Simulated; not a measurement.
# BP (model cell, started as NiAs type): following an unstable mode, part 2 of 3

Which phase does BP (model cell, started as NiAs type) fall into along its unstable mode, and how much energy does it gain?

DFT PBE, scalar-relativistic, plane waves, PAW; PAW set soft_1.

So far, highest frequency on the path or at a solved wavevector (cm⁻¹): step 2 (phonons on a q mesh) 489. Also lowest frequency on the path (cm⁻¹): step 2 -441.

The structure was built from a prototype and need not be the compound's stable phase.

## Step 6: Relaxing from the distorted cell

Starting from the lowest point found, all atoms and the cell are let go, so that strain and other modes of the same symmetry can join in.

input.yaml

```yaml
crystal:
  lattice:
    - [3.066222355, 0.0, 0.0]
    - [-1.5331111775, 2.6554264531, 0.0]
    - [0.0, 0.0, 5.077006975]
  atoms:
    - { symbol: B, position: [0.0, 0.0, -0.1181798652] }
    - { symbol: B, position: [0.0, 0.0, 0.3818201348] }
    - { symbol: P, position: [0.3333333333, 0.6666666667, 0.2912453722] }
    - { symbol: P, position: [0.6666666667, 0.3333333333, 0.7912453722] }
kpoints:
  mp_grid: { grid: [15, 15, 8] }
hamiltonian:
  xc: pbe
  pseudopotentials: { kind: paw, paw: { folder: soft_1 } }
scf:
  occupations: { method: methfessel_paxton, width: 0.2 }
output:
  forces: true
  stress: true
  eigenvalues: true
relax:
  adjacent_minimum: "off"
  f_tol: 0.002
  max_steps: 120
  cell: { stress_tol: 0.03 }
```

Launch:

```
$ dft run input.yaml --threads 4 --pin off --max-ram 10240MiB --backend cpu --events-out ev --progress --plain --runs-dir out
```

Numbers of over 12 decimals in the logs are rounded to 6 here.

Output:

```text
[...]
Crystal: 4 atoms, lattice volume = 41.338 Å³
Basis set: ecut = 420 eV, 785 PW (Γ), exchange–correlation on 48×48×72 points (8 copies of the dense FFT grid, shifted against one another)
Bands: 12, of which v1, the nominal top of the filled ones, is band 8 counted from 1 (7 counted from 0)
Symmetry: 12 space group operations
[...]
k-points: 135 of 1800 (time reversal used)
[...]
SCF iter   1: F=—  HF=-1822.869541 eV  |F-HF|=—  |Δ(HF+E_count)|=         —  Δρ=1.01e-1  dr2=4.34e0  ethr=3.10e-3  ⟨swp⟩=5.9  Hψ=11397  notcnv=0
[...]
SCF iter   7: F=-1821.371209 eV  HF=-1821.371209 eV  |F-HF|=2.52e-9  |Δ(HF+E_count)|=   2.68e-8  S|Δr|=    0.00e0  Δρ=3.23e-6  dr2=4.76e-9  ethr=3.67e-10  ⟨swp⟩=2.9  Hψ=6239  notcnv=0
SCF 1 converged in 7 iterations: F = -1821.371209 eV  dr2 = 4.76e-9
[...]
relax step   1: F+E_penalty+E_count = -1821.37120916 eV  Δ(F+E_penalty+E_count) = +0.000e0 eV  max|allowed force component| = 4.443e-2 eV/Å  Δτ_max = 0.0000 Å  P = +31.521 GPa  Ω = 41.338 Å³  (7 SCF iters, dr2 threshold 1.00e-7 eV, accepted)
Crystal: 4 atoms, lattice volume = 45.143 Å³
Basis set: ecut = 420 eV, 881 PW (Γ), exchange–correlation on 48×48×72 points (8 copies of the dense FFT grid, shifted against one another)
[...]
SCF iter   5: F=-1821.946910 eV  HF=-1821.946910 eV  |F-HF|=1.98e-8  |Δ(HF+E_count)|=   2.67e-6  S|Δr|=    0.00e0  Δρ=1.17e-5  dr2=2.67e-8  ethr=2.50e-9  ⟨swp⟩=8.6  Hψ=10644  notcnv=0
SCF 2 converged in 5 iterations: F = -1821.946910 eV  dr2 = 2.67e-8
[...]
relax step   2: F+E_penalty+E_count = -1821.94691049 eV  Δ(F+E_penalty+E_count) = -5.757e-1 eV  max|allowed force component| = 3.183e-1 eV/Å  Δτ_max = 0.0280 Å  P = +16.892 GPa  Ω = 45.143 Å³  energy of the carried Pulay correction = -1.813e-3 eV  (5 SCF iters, dr2 threshold 4.00e-7 eV, accepted)
Crystal: 4 atoms, lattice volume = 49.428 Å³
Basis set: ecut = 420 eV, 991 PW (Γ), exchange–correlation on 48×48×72 points (8 copies of the dense FFT grid, shifted against one another)
[...]
SCF iter   5: F=-1822.379013 eV  HF=-1822.379013 eV  |F-HF|=1.33e-8  |Δ(HF+E_count)|=   4.60e-6  S|Δr|=    0.00e0  Δρ=1.30e-5  dr2=4.57e-8  ethr=2.50e-9  ⟨swp⟩=9.3  Hψ=10958  notcnv=0
SCF 3 converged in 5 iterations: F = -1822.379013 eV  dr2 = 4.57e-8
[...]
relax step   3: F+E_penalty+E_count = -1822.37901297 eV  Δ(F+E_penalty+E_count) = -4.321e-1 eV  max|allowed force component| = 4.863e-1 eV/Å  Δτ_max = 0.0507 Å  P = +5.884 GPa  Ω = 49.428 Å³  energy of the carried Pulay correction = -3.673e-3 eV  (5 SCF iters, dr2 threshold 4.00e-7 eV, accepted)
[... from here on, the SCF cycles and remarks between the steps are left out ...]
relax step   4: F+E_penalty+E_count = -1822.65765605 eV  Δ(F+E_penalty+E_count) = -2.786e-1 eV  max|allowed force component| = 4.350e-1 eV/Å  Δτ_max = 0.0477 Å  P = +1.837 GPa  Ω = 52.523 Å³  energy of the carried Pulay correction = -4.913e-3 eV  (5 SCF iters, dr2 threshold 4.00e-7 eV, accepted)
relax step   5: F+E_penalty+E_count = -1822.89368159 eV  Δ(F+E_penalty+E_count) = -2.360e-1 eV  max|allowed force component| = 2.696e-1 eV/Å  Δτ_max = 0.0481 Å  P = +0.936 GPa  Ω = 54.850 Å³  energy of the carried Pulay correction = -5.793e-3 eV  (5 SCF iters, dr2 threshold 4.00e-7 eV, accepted)
relax step   6: F+E_penalty+E_count = -1823.04956311 eV  Δ(F+E_penalty+E_count) = -1.559e-1 eV  max|allowed force component| = 9.045e-2 eV/Å  Δτ_max = 0.0377 Å  P = +1.533 GPa  Ω = 56.632 Å³  energy of the carried Pulay correction = -6.440e-3 eV  (5 SCF iters, dr2 threshold 4.00e-7 eV, accepted)
relax step   7: F+E_penalty+E_count = -1823.12000950 eV  Δ(F+E_penalty+E_count) = -7.045e-2 eV  max|allowed force component| = 4.150e-2 eV/Å  Δτ_max = 0.0102 Å  P = +0.877 GPa  Ω = 58.745 Å³  energy of the carried Pulay correction = -7.177e-3 eV  (5 SCF iters, dr2 threshold 4.00e-7 eV, accepted)
relax step   8: F+E_penalty+E_count = -1823.14392097 eV  Δ(F+E_penalty+E_count) = -2.391e-2 eV  max|allowed force component| = 5.893e-3 eV/Å  Δτ_max = 0.0065 Å  P = +0.027 GPa  Ω = 60.971 Å³  energy of the carried Pulay correction = -7.922e-3 eV  (5 SCF iters, dr2 threshold 4.00e-7 eV, accepted)
relax step   9: F+E_penalty+E_count = -1823.14420396 eV  Δ(F+E_penalty+E_count) = -2.830e-4 eV  max|allowed force component| = 5.156e-4 eV/Å  Δτ_max = 0.0011 Å  P = -0.008 GPa  Ω = 61.268 Å³  energy of the carried Pulay correction = -8.019e-3 eV  (4 SCF iters, dr2 threshold 3.07e-7 eV, accepted)
relax step  10: F+E_penalty+E_count = -1823.27634839 eV  Δ(F+E_penalty+E_count) = -1.321e-1 eV  max|allowed force component| = 4.802e-4 eV/Å  Δτ_max = 0.0000 Å  P = +1.553 GPa  Ω = 61.268 Å³  stress off target by 3.54e0 GPa  SCF on the basis re-selected at this cell (its energy is not comparable with the rows above)  (7 SCF iters)
relax step  11: F+E_penalty+E_count = -1823.31668801 eV  Δ(F+E_penalty+E_count) = -4.034e-2 eV  max|allowed force component| = 3.878e-4 eV/Å  Δτ_max = 0.0001 Å  P = +0.968 GPa  Ω = 63.597 Å³  energy of the carried Pulay correction = -8.354e-4 eV  (5 SCF iters, dr2 threshold 4.00e-7 eV, accepted)
relax step  12: F+E_penalty+E_count = -1823.34155348 eV  Δ(F+E_penalty+E_count) = -2.487e-2 eV  max|allowed force component| = 1.065e-4 eV/Å  Δτ_max = 0.0001 Å  P = +0.514 GPa  Ω = 65.878 Å³  energy of the carried Pulay correction = -1.966e-3 eV  (5 SCF iters, dr2 threshold 4.00e-7 eV, accepted)
relax step  13: F+E_penalty+E_count = -1823.35565936 eV  Δ(F+E_penalty+E_count) = -1.411e-2 eV  max|allowed force component| = 2.300e-4 eV/Å  Δτ_max = 0.0000 Å  P = +0.252 GPa  Ω = 68.116 Å³  energy of the carried Pulay correction = -3.442e-3 eV  (5 SCF iters, dr2 threshold 4.00e-7 eV, accepted)
relax step  14: F+E_penalty+E_count = -1823.36149237 eV  Δ(F+E_penalty+E_count) = -5.833e-3 eV  max|allowed force component| = 2.555e-5 eV/Å  Δτ_max = 0.0000 Å  P = +0.059 GPa  Ω = 70.386 Å³  energy of the carried Pulay correction = -5.019e-3 eV  (5 SCF iters, dr2 threshold 4.00e-7 eV, accepted)
relax step  15: F+E_penalty+E_count = -1823.36171521 eV  Δ(F+E_penalty+E_count) = -2.228e-4 eV  max|allowed force component| = 7.197e-5 eV/Å  Δτ_max = 0.0000 Å  P = +0.002 GPa  Ω = 71.401 Å³  energy of the carried Pulay correction = -5.694e-3 eV  (4 SCF iters, dr2 threshold 1.59e-7 eV, accepted)
relax step  16: F+E_penalty+E_count = -1823.36164122 eV  Δ(F+E_penalty+E_count) = +7.399e-5 eV  max|allowed force component| = 1.751e-5 eV/Å  Δτ_max = 0.0000 Å  P = -0.001 GPa  Ω = 71.535 Å³  energy of the carried Pulay correction = -5.782e-3 eV  (6 SCF iters, accepted)
relax step  17: F+E_penalty+E_count = -1823.37585780 eV  Δ(F+E_penalty+E_count) = -1.422e-2 eV  max|allowed force component| = 1.688e-5 eV/Å  Δτ_max = 0.0000 Å  P = +0.151 GPa  Ω = 71.535 Å³  stress off target by 4.32e-1 GPa  SCF on the basis re-selected at this cell (its energy is not comparable with the rows above)  (6 SCF iters)
relax step  18: F+E_penalty+E_count = -1823.37941583 eV  Δ(F+E_penalty+E_count) = -3.558e-3 eV  max|allowed force component| = 1.677e-4 eV/Å  Δτ_max = 0.0000 Å  P = +0.128 GPa  Ω = 73.599 Å³  energy of the carried Pulay correction = -6.496e-4 eV  (4 SCF iters, dr2 threshold 4.00e-7 eV, accepted)
relax step  19: F+E_penalty+E_count = -1823.38052788 eV  Δ(F+E_penalty+E_count) = -1.112e-3 eV  max|allowed force component| = 8.961e-5 eV/Å  Δτ_max = 0.0000 Å  P = +0.067 GPa  Ω = 75.820 Å³  energy of the carried Pulay correction = -1.549e-3 eV  (5 SCF iters, dr2 threshold 1.29e-7 eV, accepted)
relax step  20: F+E_penalty+E_count = -1823.38046258 eV  Δ(F+E_penalty+E_count) = +6.529e-5 eV  max|allowed force component| = 4.101e-6 eV/Å  Δτ_max = 0.0000 Å  P = +0.012 GPa  Ω = 76.325 Å³  energy of the carried Pulay correction = -1.787e-3 eV  (5 SCF iters, dr2 threshold 1.24e-8 eV, accepted)
relax step  21: F+E_penalty+E_count = -1823.38021485 eV  Δ(F+E_penalty+E_count) = +2.477e-4 eV  max|allowed force component| = 3.116e-5 eV/Å  Δτ_max = 0.0000 Å  P = -0.020 GPa  Ω = 77.002 Å³  energy of the carried Pulay correction = -2.127e-3 eV  (5 SCF iters, dr2 threshold 4.35e-9 eV, accepted)
relax step  22: F+E_penalty+E_count = -1823.38019014 eV  Δ(F+E_penalty+E_count) = +2.471e-5 eV  max|allowed force component| = 5.530e-6 eV/Å  Δτ_max = 0.0000 Å  P = -0.008 GPa  Ω = 77.053 Å³  energy of the carried Pulay correction = -2.153e-3 eV  (4 SCF iters, dr2 threshold 2.62e-9 eV, accepted)
relax step  23: F+E_penalty+E_count = -1823.38318505 eV  Δ(F+E_penalty+E_count) = -2.995e-3 eV  max|allowed force component| = 1.155e-5 eV/Å  Δτ_max = 0.0000 Å  P = +0.000 GPa  Ω = 77.053 Å³  stress off target by 6.41e-2 GPa  SCF on the basis re-selected at this cell (its energy is not comparable with the rows above)  (6 SCF iters)
relax step  24: F+E_penalty+E_count = -1823.38338894 eV  Δ(F+E_penalty+E_count) = -2.039e-4 eV  max|allowed force component| = 1.990e-5 eV/Å  Δτ_max = 0.0000 Å  P = +0.024 GPa  Ω = 78.129 Å³  energy of the carried Pulay correction = -2.848e-4 eV  (6 SCF iters, dr2 threshold 1.03e-8 eV, accepted)
relax step  25: F+E_penalty+E_count = -1823.38324475 eV  Δ(F+E_penalty+E_count) = +1.442e-4 eV  max|allowed force component| = 6.416e-6 eV/Å  Δτ_max = 0.0000 Å  P = +0.003 GPa  Ω = 78.826 Å³  energy of the carried Pulay correction = -4.895e-4 eV  (7 SCF iters, accepted)
relax step  26: F+E_penalty+E_count = -1823.38321246 eV  Δ(F+E_penalty+E_count) = +3.230e-5 eV  max|allowed force component| = 1.009e-6 eV/Å  Δτ_max = 0.0000 Å  P = +0.000 GPa  Ω = 78.935 Å³  energy of the carried Pulay correction = -5.230e-4 eV  (6 SCF iters, accepted)
[...]
SCF iter   5: F=-1823.383793 eV  HF=-1823.383793 eV  |F-HF|=8.19e-12  |Δ(HF+E_count)|=  1.91e-10  S|Δr|=    0.00e0  Δρ=1.19e-7  dr2=4.89e-12  ethr=1.00e-12  ⟨swp⟩=9.0  Hψ=10073  notcnv=0
SCF 27 converged in 5 iterations: F = -1823.383793 eV  dr2 = 4.89e-12
relax step  27: F+E_penalty+E_count = -1823.38379307 eV  Δ(F+E_penalty+E_count) = -5.806e-4 eV  max|allowed force component| = 2.055e-6 eV/Å  Δτ_max = 0.0000 Å  P = +0.000 GPa  Ω = 78.935 Å³  stress off target by 1.09e-2 GPa  SCF on the basis re-selected at this cell (its energy is not comparable with the rows above)  (5 SCF iters)
[...]
SCF converged after 5 iterations
[...]
Free energy (F): -1823.383793 eV
[...]
Internal energy: -1823.384110 eV  (E = F + TS)
E sigma→0 (E₀):  -1823.383872 eV
Entropy (-TS):   0.000317 eV (0.079 meV/atom)
Fermi energy:    3.584961 eV
Step filling:    the computed levels leave a gap of 0.5864 eV = 2.9 smearing widths at the electron count; against every level under it full and every level over it empty, smearing changes F+E_penalty+E_count by +0.063 meV and its σ→0 estimate by -0.016 meV
[...]
--- Stress (GPa, compression-positive) ---
       -0.005034      -0.000000      -0.000000
        0.000000      -0.005034       0.000000
       -0.000000       0.000000       0.010901
  P = ⅓ Tr σ = 0.0003 GPa (0.003 kbar)
--- Band table (eV; the first three rows and the last of 135) ---
  k-point 0: bands = [... 4 lower, 1.5534, 1.5534, 1.5633, 1.5633, 6.5530, 7.8483, 7.8483, 7.8886]
  k-point 1: bands = [... 4 lower, 1.5538, 1.5538, 1.5629, 1.5629, 6.6604, 7.8498, 7.8498, 7.8871]
  k-point 2: bands = [... 4 lower, 1.5549, 1.5549, 1.5619, 1.5619, 6.9687, 7.8542, 7.8542, 7.8826]
  k-point 134: bands = [... 4 lower, -3.0389, -3.0389, 3.2110, 3.2110, 4.1037, 4.1037, 9.2510, 9.2510]
--- Relaxed structure (23 steps of the walk, 23 accepted, 4 SCFs on fresh bases) ---
  F+E_penalty+E_count = -1823.38379307 eV   max|allowed force component| = 2.055e-6 eV/Å   (the final SCF, on the basis selected at the relaxed cell)
  cell:  # Å, volume = 78.9353 Å³
    - [3.214042, 0, 0]
    - [-1.607021, 2.783442, 0]
    - [0, 0, 8.823437]
  atoms:
    - { symbol: B, position: [0, 0, -0.163467] }
    - { symbol: B, position: [0, 0, 0.336533] }
    - { symbol: P, position: [0.333333, 0.666667, 0.336533] }
    - { symbol: P, position: [0.666667, 0.333333, 0.836533] }
```

Elapsed: 81 s, on 4 threads of Arm Neoverse V1, shared host; peak memory 0.51 GiB; 5.3 min of CPU time.

Step by step (22 of 27):

```csv
step,energy less that of the first step (eV),largest force component (eV/Å),pressure (GPa),volume (Å³)
1,0.0000,0.0444,31.52,41.34
2,-0.5757,0.3183,16.89,45.14
3,-1.0078,0.4863,5.88,49.43
5,-1.5225,0.2696,0.94,54.85
6,-1.6784,0.0905,1.53,56.63
7,-1.7488,0.0415,0.88,58.74
8,-1.7727,0.0059,0.03,60.97
10*,-1.9051,0.0005,1.55,61.27
11,-1.9455,0.0004,0.97,63.60
12,-1.9703,0.0001,0.51,65.88
13,-1.9845,0.0002,0.25,68.12
15,-1.9905,0.0001,0.00,71.40
16,-1.9904,0.0000,0.00,71.53
17*,-2.0046,0.0000,0.15,71.53
18,-2.0082,0.0002,0.13,73.60
20,-2.0093,0.0000,0.01,76.32
21,-2.0090,0.0000,-0.02,77.00
22,-2.0090,0.0000,-0.01,77.05
23*,-2.0120,0.0000,0.00,77.05
25,-2.0120,0.0000,0.00,78.83
26,-2.0120,0.0000,0.00,78.94
27*,-2.0126,0.0000,0.00,78.94
```

Relaxation steps marked * repeat the geometry before them on a plane-wave basis chosen anew for their cell, so energy and pressure can jump there. Other such steps can lie between the rows shown.

Forces are held to the 12 operations that the run works with; a distortion that breaks them can't arise in this run.

```csv
cell as run,before,after,change
a (Å),3.066,3.214,+4.8 %
b (Å),3.066,3.214,+4.8 %
c (Å),5.077,8.823,+73.8 %
volume (Å³/atom),10.33,19.73,+91.0 %
```

The atoms that moved most (Å, as changes of fractional coordinates times the final cell):

```csv
atom,dx,dy,dz,length
B1,0.000,0.000,-0.400,0.400
P3,0.000,0.000,0.400,0.400
P4,0.000,0.000,0.400,0.400
B2,0.000,0.000,-0.400,0.400
```

The relaxed structure:

```xyz
4
Lattice="3.2140 0.0000 0.0000 -1.6070 2.7834 0.0000 0.0000 0.0000 8.8234" Properties=species:S:1:pos:R:3 pbc="T T T"
B     0.0000    0.0000   -1.4423
B     0.0000    0.0000    2.9694
P     0.0000    1.8556    2.9694
P     1.6070    0.9278    7.3811
```

Numbers from this step:

| Property | Result |
| --- | --- |
| pressure | 2.78e-4 GPa |
| volume per atom | 19.73 Å³ |
| gap on the k-mesh | 0.5864 eV |

The distorted start has space group P6_3mc; the relaxation ends in P6_3/mmc.

## Step 7: The new phase in its own primitive cell

The relaxed structure is symmetrised, reduced to its primitive cell and relaxed tightly, as its phonons need.

input.yaml, the sections that differ from step 6:

```yaml
crystal:
  lattice:
    - [3.21404186, 0.0, 0.0]
    - [-1.60702093, 2.7834418996, 0.0]
    - [0.0, 0.0, 8.8234374549]
  atoms:
    - { symbol: B, position: [0.0, 0.0, 0.75] }
    - { symbol: B, position: [0.0, 0.0, 0.25] }
    - { symbol: P, position: [0.3333333333, 0.6666666667, 0.25] }
    - { symbol: P, position: [0.6666666667, 0.3333333333, 0.75] }
kpoints:
  mp_grid: { grid: [12, 12, 4] }
scf:
  occupations: { method: fixed }
relax:
  adjacent_minimum: "off"
  f_tol: 0.001
  max_steps: 60
  cell: { stress_tol: 0.01 }
# hamiltonian, output: as in step 6
```

Output:

```text
[...]
Crystal: 4 atoms, lattice volume = 78.935 Å³
Basis set: ecut = 420 eV, 1589 PW (Γ), exchange–correlation on 48×48×120 points (8 copies of the dense FFT grid, shifted against one another)
Bands: 12, of which v1, the nominal top of the filled ones, is band 8 counted from 1 (7 counted from 0)
Symmetry: 24 space group operations
[...]
k-points: 57 of 576
[...]
--- Relaxed structure (3 steps of the walk, 3 accepted, 1 SCFs on fresh bases) ---
[...]
cell:  # Å, volume = 79.4016 Å³
    - [3.214064, 0.0, 0.0]
    - [-1.607032, 2.783461, 0.0]
    - [0.0, 0.0, 8.875438]
  atoms:
    - { symbol: B, position: [0, 0, 0.750000] }
    - { symbol: B, position: [0, 0, 0.250000] }
    - { symbol: P, position: [0.333333, 0.666667, 0.250000] }
    - { symbol: P, position: [0.666667, 0.333333, 0.750000] }
[key lines of the parts left out:]
SCF converged after 7 iterations
Free energy (F): -1823.383427 eV
Fermi energy:    3.163283 eV
P = ⅓ Tr σ = 0.0003 GPa (0.003 kbar)
```

Elapsed: 3.8 s, on 4 threads; peak memory 0.36 GiB.

The steps of the relaxation:

```csv
step,energy less that of the first step (eV),largest force component (eV/Å),pressure (GPa),volume (Å³)
1,0.0000,0.0000,0.01,78.94
2,0.0000,0.0000,0.00,78.97
3,0.0001,0.0000,0.00,79.40
4*,0.0000,0.0000,0.00,79.40
```

Relaxation steps marked * repeat the geometry before them on a plane-wave basis chosen anew for their cell, so energy and pressure can jump there.

The run keeps the 24 symmetry operations that it works with, so distortions that break them were not tested.

```csv
"conventional cell, symmetrised",before,after,change
a (Å),3.214,3.214,+0.0 %
b (Å),3.214,3.214,+0.0 %
c (Å),8.823,8.875,+0.6 %
volume (Å³/atom),19.73,19.85,+0.6 %
```

Final coordinates:

```xyz
4
Lattice="3.2141 0.0000 0.0000 -1.6070 2.7835 0.0000 0.0000 0.0000 8.8754" Properties=species:S:1:pos:R:3 pbc="T T T"
B     0.0000    0.0000    6.6566
B     0.0000    0.0000    2.2189
P     0.0000    1.8556    2.2189
P     1.6070    0.9278    6.6566
```

This step gave:

- pressure: 2.75e-4 GPa
- gap on the k-mesh: 0.5972 eV
- volume per atom: 19.85 Å³
- direct gap on mesh: 0.6102 eV

The forces vanish by symmetry and the pressure is 0.000 GPa, within the tolerances set. The cell now holds 19.85 Å³/atom.

(Part 2 of 3 ends here.)

[Logs are printed without paths, hosts, clocks, repeated set-up lines and the standing remarks that a program may print on its own settings, such as how far it seeks lower states.]

[Hosts, paths, dates, database ids (printed as entryN), source tags and the programs' standing remarks are cut or masked in the printed files.]
